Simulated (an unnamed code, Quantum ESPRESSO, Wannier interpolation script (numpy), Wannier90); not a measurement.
# honeycomb Ge sheet capped with H on both sides: spin Hall conductivity from Wannier functions

Wanted: a Wannier model of honeycomb Ge sheet capped with H on both sides with spin–orbit coupling and its spin Hall conductivity.

Main program and level: unnamed code; PBE, plane waves, spinors with spin–orbit coupling; Wannier interpolation.

**1. Starting point**

The cell holds 4 atoms: 2 Ge and 2 H. Its edges and angles: a = 4.310 Å, b = 4.310 Å, c = 16.520 Å, α = 90.0°, β = 90.0°, γ = 120.0°. own sheet built from covalent radii, 13 A of vacuum; start for a relaxation. Vacuum lies along c.

 

**2. Coarse relaxation**

The built sheet is only a guess, so atoms and in-plane cell are relaxed first, cheaply: no spin–orbit coupling and a coarse mesh. The height of the cell is held.

The input, input.yaml:

```yaml
crystal:
  lattice:
    - [4.309653, 0.0, 0.0]
    - [-2.154826, 3.732269, 0.0]
    - [0.0, 0.0, 16.52]
  atoms:
    - { symbol: Ge, position: [0.33333333, 0.66666667, 0.51513317] }
    - { symbol: Ge, position: [0.66666667, 0.33333333, 0.48486683] }
    - { symbol: H, position: [0.33333333, 0.66666667, 0.60653753] }
    - { symbol: H, position: [0.66666667, 0.33333333, 0.39346247] }
kpoints:
  mp_grid: { grid: [5, 5, 1] }
scf:
  occupations: { method: fermi_dirac, width: 0.05 }
  max_iter: 100
  lower_state_search: "off"
hamiltonian:
  xc: pbe
  pseudopotentials: { kind: paw, paw: { folder: soft_1 } }
relax:
  adjacent_minimum: "off"
  f_tol: 0.05
  max_steps: 40
  cell: { fix: [c, alpha, beta] }
```

Started as:

```sh
dft run input.yaml --threads 4 --pin off --max-ram 10240MiB --backend cpu --events-out ev --progress --plain --runs-dir out
```

Numbers of over 12 decimals in the logs are rounded to 6 here.

Log:

```text
Engine: dft, aarch64-unknown-linux-gnu
Pseudopotentials: kind: paw
Pseudopotential: Ge, paw, valence charge 14, recommended cutoff 420 eV (normal), soft_1/Ge.paw
Pseudopotential: H, paw, valence charge 1, recommended cutoff 420 eV (normal), soft_1/H.paw
Functional definition: PBE
  parameter kappa = 0.804
  parameter beta = 0.066725
  exchange = pbe_x(kappa = kappa, mu = beta*pi^2/3)
[...]
cell:  # Å, volume = 237.4176 Å³
    - [4.073673, -2.728683668317737e-7, 0]
    - [-2.036836, 3.527904, 0]
    - [0, 0, 16.52]
  atoms:
    - { symbol: Ge, position: [0.333333, 0.666667, 0.522129] }
    - { symbol: Ge, position: [0.666667, 0.333333, 0.477871] }
    - { symbol: H, position: [0.333333, 0.666667, 0.616106] }
    - { symbol: H, position: [0.666667, 0.333333, 0.383894] }
[key lines of the parts left out:]
SCF converged after 5 iterations
Free energy (F): -8621.273873 eV
Fermi energy:    -1.837986 eV
P = ⅓ Tr σ = -0.0230 GPa (-0.230 kbar)
```

Elapsed: 2.9 s, on 4 threads of Arm Neoverse V2, shared host; peak memory 0.47 GiB.

Step by step:

```tsv
step	energy less that of the first step (eV)	largest force component (eV/Å)	pressure (GPa)	volume (Å³)
1	0.0000	0.8473	-0.14	265.72
2	-0.1424	1.0810	-0.93	253.37
3	-0.2349	0.2313	-0.51	248.61
4	-0.2655	0.1290	-0.02	237.93
5	-0.2664	0.0259	-0.01	237.42
6*	-0.2640	0.0248	-0.02	237.42
```

Relaxation steps marked * repeat the geometry before them on a plane-wave basis chosen anew for their cell, so energy and pressure can jump there.

Forces are held to the 12 operations that the run works with; a distortion that breaks them can't arise in this run.

```tsv
cell as run	before	after	change
a (Å)	4.310	4.074	-5.5 %
b (Å)	4.310	4.074	-5.5 %
```

The atoms that moved most (Å, along periodic axes as changes of fractional coordinates times the final cell, across vacuum about the mean position):

```tsv
atom	dx	dy	dz	length
H3	0.000	0.000	0.158	0.158
H4	0.000	0.000	-0.158	0.158
Ge1	0.000	0.000	0.116	0.116
Ge2	0.000	0.000	-0.116	0.116
```

The relaxed structure:

```xyz
4
Lattice="4.0737 0.0000 0.0000 -2.0368 3.5279 0.0000 0.0000 0.0000 16.5200" Properties=species:S:1:pos:R:3
Ge    0.0000    2.3519    8.6256
Ge    2.0368    1.1760    7.8944
H     0.0000    2.3519   10.1781
H     2.0368    1.1760    6.3419
```

**3. Relaxation**

A finer mesh and a tighter force limit carry the relaxation on; a new start also renews the basis for the changed cell.

input.yaml, the sections that differ from step 2:

```yaml
crystal:
  lattice:
    - [4.0736725744, -2.729e-07, 0.0]
    - [-2.0368360509, 3.5279040726, 0.0]
    - [0.0, 0.0, 16.52]
  atoms:
    - { symbol: Ge, position: [0.3333333333, 0.6666666667, 0.5221290336] }
    - { symbol: Ge, position: [0.6666666667, 0.3333333333, 0.4778709664] }
    - { symbol: H, position: [0.3333333333, 0.6666666667, 0.6161057529] }
    - { symbol: H, position: [0.6666666667, 0.3333333333, 0.3838942471] }
kpoints:
  mp_grid: { grid: [7, 7, 1] }
relax:
  adjacent_minimum: "off"
  f_tol: 0.01
  max_steps: 60
  cell: { fix: [c, alpha, beta] }
# scf, hamiltonian: as in step 2
```

Log:

```text
[...]
Crystal: 4 atoms, lattice volume = 237.418 Å³
Basis set: ecut = 420 eV, 4639 PW (Γ), exchange–correlation on 60×60×240 points (8 copies of the dense FFT grid, shifted against one another)
Bands: 19, of which v1, the nominal top of the filled ones, is band 15 counted from 1 (14 counted from 0)
Symmetry: 12 space group operations
[...]
k-points: 8 of 49
[...]
--- Relaxed structure (3 steps of the walk, 3 accepted, 1 SCFs on fresh bases) ---
[...]
cell:  # Å, volume = 237.0058 Å³
    - [4.070138, -2.72641125269337e-7, 0]
    - [-2.035069, 3.524843, 0]
    - [0, 0, 16.52]
  atoms:
    - { symbol: Ge, position: [0.333333, 0.666667, 0.522250] }
    - { symbol: Ge, position: [0.666667, 0.333333, 0.477750] }
    - { symbol: H, position: [0.333333, 0.666667, 0.616158] }
    - { symbol: H, position: [0.666667, 0.333333, 0.383842] }
[key lines of the parts left out:]
SCF converged after 4 iterations
Free energy (F): -8621.314213 eV
Fermi energy:    -1.822218 eV
P = ⅓ Tr σ = -0.0024 GPa (-0.024 kbar)
```

Elapsed: 2 s, on 4 threads; peak memory 0.47 GiB.

Little changed from the start: no atom moved by 0.005 Å and no cell edge by 0.1 %.

The relaxations use PAW potentials, the runs below norm-conserving ones.

**4. The state with spin–orbit coupling**

A spin Hall current needs spin–orbit coupling here, so the states are spinors from the start. The run fixes the density and the energy scale for the windows of the Wannier step. A path through the zone is solved too, as a test for the model.

The input, input.yaml:

```yaml
crystal:
  lattice:
    - [4.0701383368, -2.726e-07, 0.0]
    - [-2.0350689323, 3.5248433329, 0.0]
    - [0.0, 0.0, 16.52]
  atoms:
    - { symbol: Ge, position: [0.3333333333, 0.6666666667, 0.5222503954] }
    - { symbol: Ge, position: [0.6666666667, 0.3333333333, 0.4777496046] }
    - { symbol: H, position: [0.3333333333, 0.6666666667, 0.6161576139] }
    - { symbol: H, position: [0.6666666667, 0.3333333333, 0.3838423861] }
kpoints:
  mp_grid: { grid: [6, 6, 1] }
  band_path:
    path:
      - [0.0, 0.0, 0.0]
      - [0.5, 0.0, 0.0]
      - [0.3333333333, 0.3333333333, 0.0]
      - [0.0, 0.0, 0.0]
    npoints: 15
scf:
  occupations: { method: fermi_dirac, width: 0.05 }
  n_extra_bands: 12
  max_iter: 120
  lower_state_search: "off"
hamiltonian:
  xc: pbe
  pseudopotentials: { kind: nc_fr }
magnetization:
  noncollinear: true
  spin_orbit: true
basis:
  ecutwfc: 850.0
output:
  write_bands: true
  eigenvalues: true
checkpoint:
  write: ck
```

Log:

```text
Warning: basis.ecutwfc = 850 eV is below the records' recommended 1061.244064 eV, and the density's cutoff is lower with it unless basis.ecutrho_ratio is high enough to keep the records' density cutoff: compare with a run at a higher cutoff
[...]
non-collinear run that drives no moment, with spin-orbit: no starting moment large enough to seed its density (crystal.atoms[].spin), no starting occupations that ask for one, no magnetisation constraint and no magnetic field, so the semilocal B_xc is pinned to zero
Crystal: 4 atoms, lattice volume = 237.006 Å³
Basis set: ecut = 850 eV, 13423 PW (Γ)
Bands: 42, of which v1, the nominal top of the filled ones, is band 30 counted from 1 (29 counted from 0)
Symmetry: 12 space group operations + 12 with time reversal
[...]
k-points: 7 of 36
Projection manifold: j_resolved (fully-relativistic pseudo-atomic orbitals)
[...]
SCF iter   1: F=—  HF=-4891.777702 eV  |F-HF|=—  |Δ(HF+E_count)|=         —  Δρ=2.97e-2  dr2=1.83e0  dr2_m=0.00e0 (ungated)  ethr=3.10e-3  |M|=0.00e0 ∫|m|=0.00e0 μB  |m|>n=0.0e0 m-floor=0.0e0 τ_xc=0.0e0  β_m=0.30  ⟨swp⟩=9.1  Hψ=830  notcnv=0  defer=8
[...]
spin=Noncollinear: Resta preconditioning applied to the charge; magnetization (m_x, m_y, m_z) channels mix plain (no charge-response kernel on spin).
SCF iter   2: F=—  HF=-4891.446000 eV  |F-HF|=—  |Δ(HF+E_count)|=   3.32e-1  Δρ=1.93e-2  dr2=8.10e-1  dr2_m=0.00e0 (ungated)  ethr=3.10e-3  |M|=0.00e0 ∫|m|=0.00e0 μB  |m|>n=0.0e0 m-floor=0.0e0 τ_xc=0.0e0  β_m=0.59  ⟨swp⟩=2.9  Hψ=195  notcnv=0  defer=18
[...]
SCF iter   8: F=-4891.190658 eV  HF=-4891.190658 eV  |F-HF|=2.29e-8  |Δ(HF+E_count)|=   1.66e-7  Δρ=8.19e-6  dr2=7.66e-8  dr2_m=0.00e0 (ungated)  ethr=3.33e-10  |M|=0.00e0 ∫|m|=0.00e0 μB  |m|>n=0.0e0 m-floor=0.0e0 τ_xc=0.0e0  ⟨swp⟩=14.1  Hψ=791  notcnv=0
SCF 1 converged in 8 iterations: F = -4891.190658 eV  dr2 = 7.66e-8
NSCF: frozen V_eff on 46 k-points
SCF converged after 8 iterations
Magnetization: |M| = 0.0000 μB,  M = (+0.0000, +0.0000, +0.0000) μB
Absolute magnetization: 0.0000 μB (∫|m|)
  site 0: m = (+0.0000, +0.0000, +0.0000) μB, |m| = 0.0000 μB  (R = 0.64 Å)
  site 1: m = (+0.0000, +0.0000, +0.0000) μB, |m| = 0.0000 μB  (R = 0.64 Å)
  site 2: m = (+0.0000, +0.0000, +0.0000) μB, |m| = 0.0000 μB  (R = 0.64 Å)
  site 3: m = (+0.0000, +0.0000, +0.0000) μB, |m| = 0.0000 μB  (R = 0.64 Å)
Free energy (F): -4891.190658 eV
[...]
Internal energy: -4891.190652 eV  (E = F + TS)
E sigma→0 (E₀):  -4891.190655 eV
Entropy (-TS):   -0.000006 eV (-0.001 meV/atom)
Fermi energy:    -1.586325 eV
[...]
--- Band table (eV; the first three rows and the last of 7) ---
  k-point 0: bands = [... 26 lower, -2.2332, -2.2332, -2.0462, -2.0462, -1.1276, -1.1276, 1.7042, 1.7042, ... 8 higher]
  k-point 1: bands = [... 26 lower, -4.1291, -4.1291, -2.6447, -2.6447, 0.2518, 0.2518, 1.9029, 1.9029, ... 8 higher]
  k-point 2: bands = [... 26 lower, -4.7394, -4.7394, -3.3486, -3.3486, -0.0621, -0.0621, 2.0972, 2.0972, ... 8 higher]
  k-point 6: bands = [... 26 lower, -5.1627, -5.1627, -5.1274, -5.1274, 2.2383, 2.2383, 2.4272, 2.4272, ... 8 higher]
```

The job ended after 37 s (4 threads; peak memory 2.1 GiB).

Reading the cycles: dr2 is the Hartree energy of the density residual (eV), the measure of convergence; HF is the Harris–Foulkes estimate of the energy, which meets the free energy F at convergence.

Read from the output:

```yaml
fermi_energy: -1.586 eV
gap_the_smaller_of_mesh_and_path: 0.919 eV
```

The run, held to time reversal, converged; its Fermi energy lies at -1.59 eV on this program's zero.

The cutoff lies under the one recommended for these potentials, to save time; total energies need not be converged at it.

**5. Topological invariants**

The run restarts from the converged density, follows the filled states over planes of the zone, and reads parities where the symmetry of the state allows it.

Changes to input.yaml since step 4:

```diff
@@ -12,9 +12,2 @@
   mp_grid: { grid: [6, 6, 1] }
-  band_path:
-    path:
-      - [0.0, 0.0, 0.0]
-      - [0.5, 0.0, 0.0]
-      - [0.3333333333, 0.3333333333, 0.0]
-      - [0.0, 0.0, 0.0]
-    npoints: 15
 scf:
@@ -32,6 +25,5 @@
   ecutwfc: 850.0
+checkpoint:
+  read: ck
 output:
-  write_bands: true
-  eigenvalues: true
-checkpoint:
-  write: ck
+  topological_invariants: true
```

Log:

```text
[...]
Crystal: 4 atoms, lattice volume = 237.006 Å³
Basis set: ecut = 850 eV, 13423 PW (Γ)
Bands: 42, of which v1, the nominal top of the filled ones, is band 30 counted from 1 (29 counted from 0)
Symmetry: 12 space group operations + 12 with time reversal
[...]
k-points: 7 of 36
[...]
--- Topological invariants of the lowest 30 bands, as many as the electrons (of this functional, at the state reached) ---
  two sampled axes: the sheet's index is ν = 0
  bands 30 and 31 are separated throughout the plane, as estimated from the states at the SCF's k-points
  smallest direct gap kept (no minimum is searched for): 0.9186 eV, known to 1.8e-4 eV, at k = (0.0000, 0.0000, 0.0000) in reciprocal vectors
  plane       ν
  k3 = 0      0
[key lines of the parts left out:]
Converged-ψ floor refinement (derivative, response, wavefunction or occupation consumer): ⟨swp⟩=7.0  Hψ=1220  notcnv=0
SCF converged after 3 iterations
Magnetization: |M| = 0.0000 μB,  M = (+0.0000, +0.0000, +0.0000) μB
Free energy (F): -4891.190658 eV
Fermi energy:    -1.586282 eV
```

Elapsed: 25 s, on 4 threads; peak memory 1.7 GiB.

Planes of the zone:

```tsv
normal	place	result
b3	centre	ν = 0
```

Odd-parity filled bands at the time-reversal-invariant points:

```tsv
k	odd bands
(0.0, 0.0, 0.0)	12
(0.0, 0.5, 0.0)	16
(0.5, 0.0, 0.0)	16
(0.5, 0.5, 0.0)	16
```

The Z₂ index is 0: no edge states are protected by time reversal.

**6. Overlaps and projections**

Hall sums need up to millions of k-points, far too many to solve directly. Wannier functions carry the Hamiltonian from a coarse mesh to any point. States in the frozen window are kept exactly on the mesh, and the wide outer window gives the s and p orbitals states to project on.

Trial orbitals: Ge 4s, Ge 4p and H 1s (20 spinor functions). The windows are counted from the Fermi energy of the run before: outer to 11.7 eV above it, frozen to 3.5 eV.

Changes to input.yaml since step 5:

```diff
@@ -27,3 +27,11 @@
   read: ck
+  post_process_only: true
 output:
-  topological_invariants: true
+  wannier:
+    kmesh: [4, 4, 1]
+    projections:
+      - { species: Ge, l: s, shell: 4 }
+      - { species: Ge, l: p, shell: 4 }
+      - { species: H, l: s, shell: 1 }
+    seedname: w
+    disentanglement: { window: [-13.33, 10.12], frozen_window: [-13.33, 1.86] }
```

Log:

```text
[...]
Crystal: 4 atoms, lattice volume = 237.006 Å³
Basis set: ecut = 850 eV, 13423 PW (Γ)
Bands: 42, of which v1, the nominal top of the filled ones, is band 30 counted from 1 (29 counted from 0)
Symmetry: 12 space group operations + 12 with time reversal
[...]
k-points: 7 of 36
Projection manifold: j_resolved (fully-relativistic pseudo-atomic orbitals)
[...]
SCF 1: post-processed at a frozen density
[...]
WARN: eigensolver did not converge in 4 slots of this pass, the one above among them; of largest residual over every band (k=4): 2 band(s) unlocked (lowest unlocked band 40, counted from 0; max residual 5.66e-5 eV among the unlocked bands, 5.66e-5 eV over every band); of lowest unlocked band (k=6): band 38
the Wannier pass solved 7 of the 16 points of its mesh, and has the states at the others by symmetry: states obtained by the crystal's operations at points that were solved too leave a residual of 2.96e-13 eV (read by the count's bands and the next), within 1.11e-5 eV
[...]
post-processed at a frozen density (a non-self-consistent diagonalisation pass)
Frozen density: held to its close (this run's Kohn–Sham map moves it by 0.999 times the closing residual that it is held to, a close tighter than 2.5e-8 e/Å³ being held as that figure; up to 4 times is held)
Magnetization: |M| = 0.0000 μB,  M = (+0.0000, +0.0000, +0.0000) μB
Absolute magnetization: 0.0000 μB (∫|m|)
  site 0: m = (+0.0000, +0.0000, +0.0000) μB, |m| = 0.0000 μB  (R = 0.64 Å)
  site 1: m = (+0.0000, +0.0000, +0.0000) μB, |m| = 0.0000 μB  (R = 0.64 Å)
  site 2: m = (+0.0000, +0.0000, +0.0000) μB, |m| = 0.0000 μB  (R = 0.64 Å)
  site 3: m = (+0.0000, +0.0000, +0.0000) μB, |m| = 0.0000 μB  (R = 0.64 Å)
Free energy (F): -4891.190658 eV
[...]
Internal energy: -4891.190652 eV  (E = F + TS)
E sigma→0 (E₀):  -4891.190655 eV
Entropy (-TS):   -0.000006 eV (-0.001 meV/atom)
Fermi energy:    -1.586325 eV
[...]
--- Band table (eV; the first three rows and the last of 7) ---
  k-point 0: bands = [... 26 lower, -2.2332, -2.2332, -2.0462, -2.0462, -1.1276, -1.1276, 1.7042, 1.7042, ... 8 higher]
  k-point 1: bands = [... 26 lower, -4.1291, -4.1291, -2.6447, -2.6447, 0.2518, 0.2518, 1.9029, 1.9029, ... 8 higher]
  k-point 2: bands = [... 26 lower, -4.7394, -4.7394, -3.3486, -3.3486, -0.0621, -0.0621, 2.0972, 2.0972, ... 8 higher]
  k-point 6: bands = [... 26 lower, -5.1627, -5.1627, -5.1274, -5.1274, 2.2383, 2.2383, 2.4272, 2.4272, ... 8 higher]
```

The job ended after 61 s (4 threads; peak memory 2.1 GiB; 4 min of CPU time).

The run warns that some states missed the solver's threshold; the test on the path below shows whether that reached the model.

The run wrote the overlaps, projections and energies for the next step.

(Part 1 of 2 ends here.)

[Logs and program files are shortened in this print: banners, set-up blocks, solver, clock and traceback lines can be left out without a mark of their own.]

[Logs are printed without paths, hosts, clocks, repeated set-up lines and the standing remarks that a program may print on its own settings, such as how far it seeks lower states.]

[Hosts, paths, dates, database ids (printed as entryN), source tags and the programs' standing remarks are cut or masked in the printed files.]

[Where a cell is said to come from a database of computed structures, the database is the Materials Project.]

[Lattice constants of own cells that a recipe calls measured were typed without a cited source.]

[This study's Quantum ESPRESSO runs used version 7.5.]
